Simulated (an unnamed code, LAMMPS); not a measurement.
# Rapidly quenched Fe37Si35Mg27 (at. %) (62 atoms): cheaper and dearer calculations compared, part 2 of 4

One fixed geometry of rapidly quenched Fe37Si35Mg27 (at. %) (62 atoms) is solved on a ladder of settings. A setting counts as converged where the r.m.s. difference of forces stays under 1 % of the r.m.s. force.

unnamed code; Kohn-Sham DFT, PBE, PAW (set soft_2), plane waves.

The cell: 23 Fe, 22 Si and 17 Mg. The quench rate of 6 K/ps is many orders above laboratory rates. The network of bonds at the start is that of the classical potential that made the cell. The Brillouin zone is sampled at Γ only, in a cell whose shortest periodic width is 11 Å.

So far. Step 3 (Plane-wave single point): The r.m.s. force component of 0.55 eV/Å and the pressure of -2.9 GPa set the scale for the differences below.

## 4. Functional revPBE

This functional strengthens the gradient correction of exchange, which tends to weaken binding against PBE.

This step: Kohn-Sham DFT, revPBE, PAW (set soft_2), plane waves (unnamed code).

Contents of input.yaml:

```yaml
crystal:
  lattice:
    - [10.70405, 0.0, 0.0]
    - [0.0, 10.70405, 0.0]
    - [0.0, 0.0, 10.70405]
  atoms:
    [... the 62 atom lines of step 3 ...]
magnetization:
  spin_polarized: true
kpoints:
  mp_grid: { grid: [1, 1, 1] }
hamiltonian:
  xc: revpbe
scf:
  occupations: { method: fermi_dirac, width: 0.05 }
output:
  forces: true
  stress: true
  populations: true
  dos:
    method: { smearing: { sigma: 0.08 } }
    de: 0.1
    projected: { site_lists: { Fe: [Fe], Mg: [Mg], Si: [Si] } }
  eigenvalues: true
```

The run is started by

```
$ dft run input.yaml --threads 8 --pin off --max-ram 15872MiB --backend cpu --events-out ev --progress --plain --runs-dir out
```

Numbers of over 12 decimals in the logs are rounded to 6 here.

The program printed:

```text
[...]
Crystal: 62 atoms, lattice volume = 1226.435 Å³
Basis set: ecut = 420 eV, 23847 PW (Γ), exchange–correlation on 144×144×144 points (8 copies of the dense FFT grid, shifted against one another)
Bands: 406, of which v1, the nominal top of the filled ones, is band 313 counted from 1 (312 counted from 0)
Symmetry: 1 space group operations
[...]
k-points: 1
[...]
Starting moments: Σ|m| = 50.6 μB on 23 of 62 sites
[...]
SCF iter   1: F=—  HF=-149899.696766 eV  |F-HF|=—  |Δ(HF+E_count)|=         —  Δρ=4.99e-2 (↑4.53e-2 ↓4.99e-2)  dr2=1.56e2  dr2_m=3.34e0  M=46.841 μB ∫|m|=50.944 μB  β_m=0.30  ethr=3.10e-3  ⟨swp⟩=6.0  Hψ=3069  notcnv=0  defer=13
[...]
SCF iter   3: F=—  HF=-149877.242684 eV  |F-HF|=—  |Δ(HF+E_count)|=    6.10e0  Δρ=1.44e-2 (↑1.43e-2 ↓1.44e-2)  dr2=1.98e1  dr2_m=1.20e0  M=48.162 μB ∫|m|=53.753 μB  β_m=0.55  ethr=3.10e-3  ⟨swp⟩=2.0  Hψ=995  notcnv=0  defer=101
[...]
SCF iter  30: F=—  HF=-149888.102265 eV  |F-HF|=—  |Δ(HF+E_count)|=   1.27e-8  Δρ=4.35e-7 (↑4.02e-7 ↓4.35e-7)  dr2=9.58e-9  dr2_m=8.10e-10  M=44.071 μB ∫|m|=51.609 μB  β_m=0.71  ethr=5.40e-12  ⟨swp⟩=2.0  Hψ=1305  notcnv=0  defer=98
SCF iter  31: F=-149888.102265 eV  HF=-149888.102265 eV  |F-HF|=2.56e-8  |Δ(HF+E_count)|=   3.75e-9  Δρ=8.89e-7 (↑5.09e-7 ↓8.89e-7)  dr2=3.16e-8  dr2_m=5.41e-10  M=44.071 μB ∫|m|=51.609 μB  ethr=1.53e-12  ⟨swp⟩=10.0  Hψ=3575  notcnv=0
SCF 1 converged in 31 iterations: F = -149888.102265 eV  dr2 = 3.16e-8
[...]
SCF converged after 31 iterations
Magnetization: 44.0711 μB (335.0356 up, 290.9644 down)
Absolute magnetization: 51.6229 μB (∫|ρ↑−ρ↓|, with the PAW one-centre terms)
[...]
Per-site moments (μB) at R_I (Å): [(2.089930, 0.932100), (1.495906, 0.954939), (2.082043, 0.927889), (1.734215, 0.949779), (2.238869, 0.965081), [...]
Free energy (F): -149888.102265 eV
[...]
Internal energy: -149887.748775 eV  (E = F + TS)
E sigma→0 (E₀):  -149887.925520 eV
Entropy (-TS):   -0.353490 eV (-5.701 meV/atom)
Fermi energy:    7.704319 eV
[...]
Σ components = -149888.102265   (vs F -149888.102265, Δ=0.00e0)
--- Forces (eV/Å), atoms counted from 1 ---
  atom   1  Fe     0.02748989     0.73700462    -0.64644622
  atom   2  Fe     0.48202533     0.49935453    -0.22497853
  atom   3  Fe    -1.24962421     0.25633158    -0.86330306
  atom   4  Fe    -0.78296001     0.33180908     1.07510868
[...]
atom  62  Mg    -0.48381301     0.01474184    -0.19650307
  max |Σ_I F_I| component: 4.91e-5 eV/Å
--- Stress (GPa, compression-positive) ---
       -1.019482      -0.849424      -0.176311
       -0.849424      -2.006052       0.499584
       -0.176311       0.499584      -0.827329
  P = ⅓ Tr σ = -1.2843 GPa (-12.843 kbar)
--- Band table (eV) ---
[...]
--- Löwdin populations: 62 sites ---
  site symbol       q [e]    m [muB]
     0     Fe     15.7628     2.2421
     1     Fe     15.7208     1.5822
     2     Fe     15.6711     2.2252
[...]
61     Mg      8.9162    -0.0568
  spilling = 0.015681 (of n_electrons = 626.000000)
```

Run time: 46 s. Hardware: 8 threads of Arm Neoverse V2, shared host; peak memory 2.8 GiB.

Forces differ from the reference by 64 meV/Å r.m.s., 12 % of their size; the pressure by +1.6 GPa.

## 5. Cutoff 350 eV

A lower cutoff means fewer plane waves; the question is what that does to the forces. It goes from 420 to 350 eV.

This step: Kohn-Sham DFT, PBE, PAW (set soft_2), plane waves (unnamed code).

Edit input.yaml of step 4 so:

```diff
@@ -12,3 +12,3 @@
 hamiltonian:
-  xc: revpbe
+  xc: pbe
 scf:
@@ -20,3 +20,3 @@
   dos:
-    method: { smearing: { sigma: 0.08 } }
+    method: { smearing: { sigma: 0.1 } }
     de: 0.1
@@ -24 +24,3 @@
   eigenvalues: true
+basis:
+  ecutwfc: "350 eV"
```

The program printed:

```text
Warning: basis.ecutwfc = 350 eV is below the records' recommended 420 eV, and the density's cutoff is lower with it unless basis.ecutrho_ratio is high enough to keep the records' density cutoff: compare with a run at a higher cutoff
[...]
Crystal: 62 atoms, lattice volume = 1226.435 Å³
Basis set: ecut = 350 eV, 18277 PW (Γ), exchange–correlation on 144×144×144 points (8 copies of the dense FFT grid, shifted against one another)
Bands: 406, of which v1, the nominal top of the filled ones, is band 313 counted from 1 (312 counted from 0)
Symmetry: 1 space group operations
[...]
k-points: 1
[...]
Starting moments: Σ|m| = 50.6 μB on 23 of 62 sites
[...]
SCF iter   1: F=—  HF=-149737.382102 eV  |F-HF|=—  |Δ(HF+E_count)|=         —  Δρ=4.79e-2 (↑4.71e-2 ↓4.79e-2)  dr2=1.53e2  dr2_m=3.37e0  M=45.860 μB ∫|m|=49.858 μB  β_m=0.30  ethr=3.10e-3  ⟨swp⟩=6.0  Hψ=3067  notcnv=0  defer=10
[...]
SCF iter   3: F=—  HF=-149714.182461 eV  |F-HF|=—  |Δ(HF+E_count)|=    5.86e0  Δρ=1.45e-2 (↑1.45e-2 ↓1.45e-2)  dr2=2.04e1  dr2_m=1.19e0  M=47.193 μB ∫|m|=52.626 μB  β_m=0.59  ethr=3.10e-3  ⟨swp⟩=2.0  Hψ=996  notcnv=0  defer=99
[...]
SCF iter  27: F=—  HF=-149725.007033 eV  |F-HF|=—  |Δ(HF+E_count)|=   8.18e-9  Δρ=1.57e-6 (↑1.57e-6 ↓1.06e-6)  dr2=9.29e-8  dr2_m=1.88e-9  M=43.260 μB ∫|m|=50.372 μB  β_m=0.73  ethr=1.72e-11  ⟨swp⟩=2.0  Hψ=1351  notcnv=0  defer=101
SCF iter  28: F=-149725.007033 eV  HF=-149725.007033 eV  |F-HF|=5.30e-8  |Δ(HF+E_count)|=   2.24e-9  Δρ=1.29e-6 (↑7.18e-7 ↓1.29e-6)  dr2=7.62e-8  dr2_m=1.38e-9  M=43.260 μB ∫|m|=50.372 μB  ethr=1.48e-11  ⟨swp⟩=11.0  Hψ=3518  notcnv=0
SCF 1 converged in 28 iterations: F = -149725.007033 eV  dr2 = 7.62e-8
[...]
SCF converged after 28 iterations
Magnetization: 43.2598 μB (334.6299 up, 291.3701 down)
Absolute magnetization: 50.3855 μB (∫|ρ↑−ρ↓|, with the PAW one-centre terms)
[...]
Per-site moments (μB) at R_I (Å): [(2.063284, 0.932100), (1.441577, 0.954939), (2.056945, 0.927889), (1.680314, 0.949779), (2.185824, 0.965081), [...]
Free energy (F): -149725.007033 eV
[...]
Internal energy: -149724.638841 eV  (E = F + TS)
E sigma→0 (E₀):  -149724.822937 eV
Entropy (-TS):   -0.368192 eV (-5.939 meV/atom)
Fermi energy:    7.605389 eV
[...]
Σ components = -149725.007033   (vs F -149725.007033, Δ=0.00e0)
--- Forces (eV/Å), atoms counted from 1 ---
  atom   1  Fe     0.04092632     0.59750033    -0.61497437
  atom   2  Fe     0.40717604     0.45668036    -0.16790194
  atom   3  Fe    -1.20991903     0.33521883    -0.79223376
  atom   4  Fe    -0.75661697     0.21377023     0.96895804
[...]
atom  62  Mg    -0.46462180     0.01156900    -0.15674281
  max |Σ_I F_I| component: 3.16e-5 eV/Å
--- Stress (GPa, compression-positive) ---
       -2.601377      -0.844091      -0.156600
       -0.844091      -3.473846       0.518423
       -0.156600       0.518423      -2.251795
  P = ⅓ Tr σ = -2.7757 GPa (-27.757 kbar)
--- Band table (eV) ---
[...]
--- Löwdin populations: 62 sites ---
  site symbol       q [e]    m [muB]
     0     Fe     15.7688     2.2126
     1     Fe     15.7317     1.5258
     2     Fe     15.6796     2.2004
[...]
61     Mg      8.9254    -0.0520
  spilling = 0.015450 (of n_electrons = 626.000000)
```

Run time: 36 s. Hardware: 8 threads; peak memory 2.3 GiB.

The program notes that the cutoff lies under the one recommended for these potentials.

Forces differ from the reference by 7.9 meV/Å r.m.s., 1.4 % of their size, over a tolerance of 1 %; the energy by +13 meV/atom and the pressure by +0.079 GPa.

## 6. Functional PBEsol

PBEsol restores the gradient expansion of exchange for slowly varying densities and usually gives shorter bonds in solids than PBE.

This step: Kohn-Sham DFT, PBEsol, PAW (set soft_2), plane waves (unnamed code).

Edit input.yaml of step 5 so:

```diff
@@ -12,3 +12,3 @@
 hamiltonian:
-  xc: pbe
+  xc: pbesol
 scf:
@@ -20,3 +20,3 @@
   dos:
-    method: { smearing: { sigma: 0.1 } }
+    method: { smearing: { sigma: 0.08 } }
     de: 0.1
@@ -24,3 +24 @@
   eigenvalues: true
-basis:
-  ecutwfc: "350 eV"
```

The program printed:

```text
[...]
Crystal: 62 atoms, lattice volume = 1226.435 Å³
Basis set: ecut = 420 eV, 23847 PW (Γ), exchange–correlation on 144×144×144 points (8 copies of the dense FFT grid, shifted against one another)
Bands: 406, of which v1, the nominal top of the filled ones, is band 313 counted from 1 (312 counted from 0)
Symmetry: 1 space group operations
[...]
k-points: 1
[...]
Starting moments: Σ|m| = 50.6 μB on 23 of 62 sites
[...]
SCF iter   1: F=—  HF=-148499.063723 eV  |F-HF|=—  |Δ(HF+E_count)|=         —  Δρ=5.43e-2 (↑5.43e-2 ↓4.90e-2)  dr2=1.67e2  dr2_m=3.60e0  M=44.787 μB ∫|m|=48.603 μB  β_m=0.30  ethr=3.10e-3  ⟨swp⟩=6.0  Hψ=3069  notcnv=0  defer=10
[...]
SCF iter   3: F=—  HF=-148470.933575 eV  |F-HF|=—  |Δ(HF+E_count)|=    5.84e0  Δρ=1.45e-2 (↑1.38e-2 ↓1.45e-2)  dr2=2.03e1  dr2_m=1.13e0  M=46.679 μB ∫|m|=51.848 μB  β_m=0.58  ethr=3.10e-3  ⟨swp⟩=2.0  Hψ=996  notcnv=0  defer=99
[...]
SCF iter  29: F=—  HF=-148482.625871 eV  |F-HF|=—  |Δ(HF+E_count)|=   9.08e-9  Δρ=2.12e-6 (↑1.14e-6 ↓2.12e-6)  dr2=1.72e-7  dr2_m=3.46e-9  M=42.457 μB ∫|m|=49.008 μB  β_m=0.47  ethr=5.05e-12  ⟨swp⟩=2.0  Hψ=1415  notcnv=0  defer=101
SCF iter  30: F=-148482.625871 eV  HF=-148482.625871 eV  |F-HF|=7.42e-9  |Δ(HF+E_count)|=   4.66e-9  Δρ=5.59e-7 (↑2.05e-7 ↓5.59e-7)  dr2=1.30e-8  dr2_m=4.97e-10  M=42.457 μB ∫|m|=49.008 μB  ethr=5.05e-12  ⟨swp⟩=10.0  Hψ=3282  notcnv=0
SCF 1 converged in 30 iterations: F = -148482.625871 eV  dr2 = 1.30e-8
[...]
SCF converged after 30 iterations
Magnetization: 42.4566 μB (334.2283 up, 291.7717 down)
Absolute magnetization: 49.0209 μB (∫|ρ↑−ρ↓|, with the PAW one-centre terms)
[...]
Per-site moments (μB) at R_I (Å): [(2.038230, 0.932100), (1.374322, 0.954939), (2.028792, 0.927889), (1.617109, 0.949779), (2.142297, 0.965081), [...]
Free energy (F): -148482.625871 eV
[...]
Internal energy: -148482.237211 eV  (E = F + TS)
E sigma→0 (E₀):  -148482.431541 eV
Entropy (-TS):   -0.388660 eV (-6.269 meV/atom)
Fermi energy:    7.507353 eV
[...]
Σ components = -148482.625871   (vs F -148482.625871, Δ=0.00e0)
--- Forces (eV/Å), atoms counted from 1 ---
  atom   1  Fe     0.05918784     0.26267155    -0.55611119
  atom   2  Fe     0.23358883     0.36417518    -0.03557728
  atom   3  Fe    -1.13146937     0.53052812    -0.55857645
  atom   4  Fe    -0.68097470    -0.00772032     0.75688504
[...]
atom  62  Mg    -0.45690418     0.01107320    -0.10558604
  max |Σ_I F_I| component: 2.05e-5 eV/Å
--- Stress (GPa, compression-positive) ---
       -5.705757      -0.858629      -0.142291
       -0.858629      -6.326252       0.571199
       -0.142291       0.571199      -5.028668
  P = ⅓ Tr σ = -5.6869 GPa (-56.869 kbar)
--- Band table (eV) ---
[...]
--- Löwdin populations: 62 sites ---
  site symbol       q [e]    m [muB]
     0     Fe     15.7744     2.1859
     1     Fe     15.7451     1.4561
     2     Fe     15.6870     2.1743
[...]
61     Mg      8.9253    -0.0481
  spilling = 0.015657 (of n_electrons = 626.000000)
```

The job ended after 45 s (8 threads; peak memory 2.8 GiB).

Forces differ from the reference by 126 meV/Å r.m.s., 23 % of their size; the pressure by -2.8 GPa.

## 7. Norm-conserving potentials (1225 eV)

Another set of potentials is tried, to see how much of the result hangs on them. Both sets freeze the same number of core electrons. Besides, the cutoff goes from 420 to 1225 eV.

This step: Kohn-Sham DFT, PBE, norm-conserving pseudopotentials, plane waves (unnamed code).

Edit input.yaml of step 6 so:

```diff
@@ -12,3 +12,4 @@
 hamiltonian:
-  xc: pbesol
+  xc: pbe
+  pseudopotentials: { kind: nc }
 scf:
```

The program printed:

```text
[...]
Crystal: 62 atoms, lattice volume = 1226.435 Å³
Basis set: ecut = 1224.512381 eV, 119321 PW (Γ), exchange–correlation on 250×250×250 points (8 copies of the dense FFT grid, shifted against one another)
Bands: 406, of which v1, the nominal top of the filled ones, is band 313 counted from 1 (312 counted from 0)
Symmetry: 1 space group operations
[...]
k-points: 1
[...]
Starting moments: Σ|m| = 50.6 μB on 23 of 62 sites
[...]
SCF iter   1: F=—  HF=-111396.584001 eV  |F-HF|=—  |Δ(HF+E_count)|=         —  Δρ=7.13e-2 (↑5.47e-2 ↓7.13e-2)  dr2=1.96e2  dr2_m=2.35e1  M=37.305 μB ∫|m|=40.761 μB  β_m=0.30  ethr=3.10e-3  ⟨swp⟩=7.0  Hψ=3294  notcnv=0  defer=33
[...]
SCF iter   3: F=—  HF=-111388.830219 eV  |F-HF|=—  |Δ(HF+E_count)|=    1.77e1  Δρ=3.17e-2 (↑2.74e-2 ↓3.17e-2)  dr2=4.64e1  dr2_m=5.88e0  M=38.430 μB ∫|m|=42.784 μB  β_m=0.30  ethr=3.10e-3  ⟨swp⟩=3.5  Hψ=1774  notcnv=0  defer=96
[...]
SCF iter   8: F=—  HF=-111383.889364 eV  |F-HF|=—  |Δ(HF+E_count)|=   8.03e-2  Δρ=1.34e-2 (↑8.02e-3 ↓1.34e-2)  dr2=4.89e0  dr2_m=6.64e-1  M=40.705 μB ∫|m|=46.719 μB  β_m=0.30  ethr=4.78e-4  ⟨swp⟩=2.0  Hψ=985  notcnv=0  defer=101
[...]
spin-set hold released at iteration 8 (site moments contracting): the magnetisation degrees of freedom join the quasi-Newton model from the next iteration; the mixer history was flushed
SCF iter   9: F=—  HF=-111384.527158 eV  |F-HF|=—  |Δ(HF+E_count)|=   6.38e-1  Δρ=2.50e-2 (↑1.27e-2 ↓2.50e-2)  dr2=2.18e1  dr2_m=9.03e-1  M=41.056 μB ∫|m|=47.090 μB  β_m=0.13  ethr=4.78e-4  ⟨swp⟩=2.5  Hψ=1536  notcnv=0  defer=100  recentre
SCF iter  10: F=—  HF=-111383.830235 eV  |F-HF|=—  |Δ(HF+E_count)|=   6.97e-1  Δρ=8.91e-3 (↑6.43e-3 ↓8.91e-3)  dr2=1.83e0  dr2_m=4.69e-1  M=40.962 μB ∫|m|=47.083 μB  β_m=0.11  ethr=4.78e-4  ⟨swp⟩=3.0  Hψ=1387  notcnv=0  defer=100
[...]
SCF iter  46: F=—  HF=-111383.929560 eV  |F-HF|=—  |Δ(HF+E_count)|=   1.40e-8  Δρ=4.20e-6 (↑2.37e-6 ↓4.20e-6)  dr2=7.20e-7  dr2_m=2.26e-8  M=43.051 μB ∫|m|=50.254 μB  β_m=0.26  ethr=2.08e-11  ⟨swp⟩=2.0  Hψ=1243  notcnv=0  defer=100
SCF iter  47: F=-111383.929560 eV  HF=-111383.929560 eV  |F-HF|=4.54e-8  |Δ(HF+E_count)|=   9.11e-9  Δρ=1.33e-6 (↑7.59e-7 ↓1.33e-6)  dr2=5.22e-8  dr2_m=3.49e-9  M=43.051 μB ∫|m|=50.254 μB  ethr=1.60e-11  ⟨swp⟩=12.5  Hψ=3748  notcnv=0
SCF 1 converged in 47 iterations: F = -111383.929560 eV  dr2 = 5.22e-8
SCF converged after 47 iterations
Magnetization: 43.0510 μB (334.5255 up, 291.4745 down)
Absolute magnetization: 50.2540 μB (∫|ρ↑−ρ↓|)
[...]
Per-site moments (μB) at R_I (Å): [(2.058352, 0.932100), (1.433570, 0.954939), (2.052759, 0.927889), (1.673320, 0.949779), (2.176885, 0.965081), [...]
Free energy (F): -111383.929560 eV
[...]
Internal energy: -111383.552451 eV  (E = F + TS)
E sigma→0 (E₀):  -111383.741006 eV
Entropy (-TS):   -0.377109 eV (-6.082 meV/atom)
Fermi energy:    7.596113 eV
[...]
Σ components = -111383.929560   (vs F -111383.929560, Δ=0.00e0)
--- Forces (eV/Å), atoms counted from 1 ---
  atom   1  Fe     0.03729229     0.57753272    -0.62618723
  atom   2  Fe     0.40558503     0.45105151    -0.15378559
  atom   3  Fe    -1.19800597     0.34543024    -0.77405865
  atom   4  Fe    -0.75556677     0.20580710     0.97263969
[...]
atom  62  Mg    -0.46677425     0.01070791    -0.15759033
  max |Σ_I F_I| component: 6.70e-4 eV/Å
--- Stress (GPa, compression-positive) ---
       -2.748580      -0.850760      -0.154019
       -0.850760      -3.588752       0.518634
       -0.154019       0.518634      -2.364716
  P = ⅓ Tr σ = -2.9007 GPa (-29.007 kbar)
--- Band table (eV) ---
[...]
--- Löwdin populations: 62 sites ---
  site symbol       q [e]    m [muB]
     0     Fe     15.7116     2.2191
     1     Fe     15.6549     1.5258
     2     Fe     15.6232     2.2078
[...]
61     Mg      8.9331    -0.0518
  spilling = 0.015602 (of n_electrons = 626.000000)
```

Elapsed: 3.1 min, on 8 threads; peak memory 11 GiB.

Forces differ from the reference by 6.3 meV/Å r.m.s., 1.1 % of their size; the pressure by -0.046 GPa. It took 3.1 min and 47 cycles; the reference's time can't be set against it, since the two runs asked for unlike analyses.

(Part 2 of 4 ends here.)

[Logs are printed without paths, hosts, clocks, repeated set-up lines and the standing remarks that a program may print on its own settings, such as how far it seeks lower states.]

[Hosts, paths, dates, database ids (printed as entryN), source tags and the programs' standing remarks are cut or masked in the printed files.]
